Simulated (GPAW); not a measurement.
# STM contrast on alpha-In2S3 ferroelectric layer monolayer, part 2 of 2

What would a tunnelling microscope show on alpha-In2S3 ferroelectric layer monolayer?

GPAW 26.7.0; GPAW, PAW setups; layer in a repeated cell with vacuum, relaxation of atoms and in-plane cell (the session's first sound run).

So far. Step 2 (Relaxing the atoms): The relaxation lowered the energy of the cell by 0.0744 eV (energies extrapolated to zero smearing; the optimiser's log prints free energies). The largest force left on a free atom is 0.013 eV/Å.

## (3) The slab's potential (continued)

Level of this step: GPAW, PAW setups; slab in vacuum (GPAW).

Local density of states summed over the bias window over a1 and a2. Sample bias 2 V, constant height 3.0 Å over the top atom.

Ten even steps from '_' (0.83 × 1e-5 arbitrary) to '@' (2.11 × 1e-5 arbitrary):
```
@@@@%%##**++==--::::::::--==++**##%%@@@@
@@%%%%##**++==--::::::--==++**##%%%%@@@@
%%####**++==----::::----==++**####%%%%%%
##****++==------::------==++****########
**++++==----------------==++++**********
======------------------======++++++++++
----------------------------============
::::::::::------::::::::::::----::----::
::::::::--------::::::::::::........::::
::::::----------::::::..................
::::------------::::....____________....
::--==========--::::..______________..::
--==++++++++==--::::..____________..::::
==++******++====--....__________....--==
****####****++==--....________....--==++
####%%####**++==::....______....::==++**
%%%%%%%%##**++==--....____....--==++**##
@@@@@@%%##**++==--::......::--==++**##%%
@@@@@@%%##**++==::::....::::==++**##%%@@
@@@@@@%%##**==--::::::::::--==**##%%@@@@
```
Columns: a1 from 0 to 0.95; rows upwards: a2 from 0 to 0.95.

The layer is gapped, so the Fermi level lies somewhere inside the gap, set by smearing and numerics, and these work functions are no property of the material; the band edges below the vacuum level are. The potential is flat to 1.2e-4 eV/Å where it is read, so the vacuum is wide enough.

## (4) A changed run

One more run, with changed settings.

File run.py:

```python
import json
import numpy as np
from ase import Atoms
from gpaw import GPAW, PW

slab = Atoms(
    ['S', 'In', 'S', 'In', 'S'],
    positions=[
        [0.00000, -0.00000, 7.00000],
        [0.00000, 2.26430, 8.14287],
        [0.00000, 2.26430, 10.55249],
        [1.96095, 1.13215, 12.17722],
        [-0.00000, 0.00000, 13.38311]],
    cell=[[3.92189, -0.0, 0.0], [-1.96095, 3.39646, 0.0], [0.0, 0.0, 20.3831]],
    pbc=[True, True, False])

slab.calc = GPAW(mode=PW(100), xc='PBE', kpts={'size': (9, 9, 1), 'gamma': True},
                 occupations={'name': 'fermi-dirac', 'width': 0.05}, nbands='160%',
                 convergence={'density': 1e-05}, maxiter=50,
                 poissonsolver={'dipolelayer': 'xy'},
                 symmetry={'tolerance': 1e-3}, txt='slab.txt')
result = {}
energy = slab.get_potential_energy()
fermi = slab.calc.get_fermi_level()
v = slab.calc.get_electrostatic_potential().mean((0, 1)) - fermi
n = slab.calc.get_pseudo_density().mean((0, 1))
L = slab.cell[2, 2]
z = np.arange(len(v)) * L / len(v)
low, high = slab.positions[:, 2].min(), slab.positions[:, 2].max()
below, above = np.interp([low - 4.8, high + 4.8], z, v)
slopes = [np.interp(x, z, np.gradient(v, z)) for x in (low - 4.8, high + 4.8)]
eps = np.array([[slab.calc.get_eigenvalues(k, s) for k in range(len(slab.calc.get_ibz_k_points()))]
                for s in range(slab.calc.get_number_of_spins())]) - fermi
top, bottom = eps[eps < 0].max(), eps[eps > 0].min()
dipole = slab.get_dipole_moment()[2]
print(f'energy {energy:.4f} eV, Fermi level {fermi:.4f} eV, dipole {dipole:.5f} e A')
print(f'potential 4.8 A off the faces, from the Fermi level: lower {below:.4f} eV, upper {above:.4f} eV')
print(f'slope of the potential there: lower {slopes[0]:.5f}, upper {slopes[1]:.5f} eV/A')
print(f'nearest levels on the mesh: {top:.4f} and {bottom:.4f} eV')
print('magnetic moment', round(slab.get_magnetic_moment(), 3))
result.update(energy=energy, fermi=fermi, dipole=dipole, below=below, above=above, slopes=slopes, edges=[top, bottom],
              z=z.tolist(), v=v.tolist(), n=n.tolist(), positions=slab.positions.tolist(),
              forces=slab.get_forces(apply_constraint=False).tolist(), moments=slab.get_magnetic_moments().tolist())
json.dump(result, open('result.json', 'w'))
```

Launch:

```
> OMP_NUM_THREADS=1 OPENBLAS_NUM_THREADS=1 python run.py
```

The program printed:

```text
energy 247.6609 eV, Fermi level -2.3211 eV, dipole -0.03075 e A
potential 4.8 A off the faces, from the Fermi level: lower 8.0434 eV, upper 8.5914 eV
slope of the potential there: lower -0.25112, upper 0.26173 eV/A
nearest levels on the mesh: -0.0846 and 0.3876 eV
magnetic moment 0.0
```

Elapsed: 9.3 s, on 1 thread of Intel Xeon Platinum 8488C (Sapphire Rapids), shared host; peak memory 0.13 GiB.

The run finished. A setting was moved off its sound value on purpose, so it serves as a test and not as the result.

The fault put into the input: a cutoff far too low (ecut = 100).

The two runs compared:

| quantity | this run | sound run | difference |
| --- | --- | --- | --- |
| dipole along the normal (e·Å) | -0.030749 | -0.10722 | 0.0765 |

The two runs differ clearly in the dipole along the normal: -0.0307 e·Å against -0.107 e·Å.

## (5) Outcome

- work function, upper and lower face (Fermi level placed in the gap by the smearing): 6.410 and 4.956 eV
- ionisation energy from the upper face (highest filled level on the mesh): 7.05 eV
- electron affinity from the upper face (lowest empty Kohn-Sham level on the mesh): 5.90 eV
- dipole along the normal: -0.107 e Å
- corrugation at -1.5 V: 0.589 Å
- corrugation at 2 V: 0.413 Å

The corrugation at constant current is largest at -1.5 V, where the tip height varies by 0.59 Å over the cell. Negative sample bias images filled states, positive bias empty ones. The two faces differ by 1.5 eV, the step that the slab's dipole makes (e p/(ε0 A) gives 1.5 eV), so the dipole layer is needed. The levels nearest the Fermi level on the mesh lie 1.15 eV apart, so the slab is gapped there: the smearing puts the Fermi level inside the gap, and from either face the ionisation energy is the work function plus 0.64 eV. Both are Kohn-Sham levels on the mesh, and semilocal gaps are too small, so the affinity tends to come out too large and the ionisation energy too small. The images are of Tersoff-Hamann type: an s-wave tip, no tip-sample forces, heights closer than in a microscope. The relaxation of atoms and cell ran in a fully periodic cell without the dipole layer, so the atoms of this polar layer felt a small spurious field. Biases count from a Fermi level whose place in the gap is arbitrary, so only their reach past the band edges has a meaning. The layer's cell and atoms come from the relaxation; spin-orbit coupling and temperature are left out.

[Logs are printed without paths, hosts, clocks, repeated set-up lines and the standing remarks that a program may print on its own settings, such as how far it seeks lower states.]

[Hosts, paths, dates, database ids (printed as entryN), source tags and the programs' standing remarks are cut or masked in the printed files.]
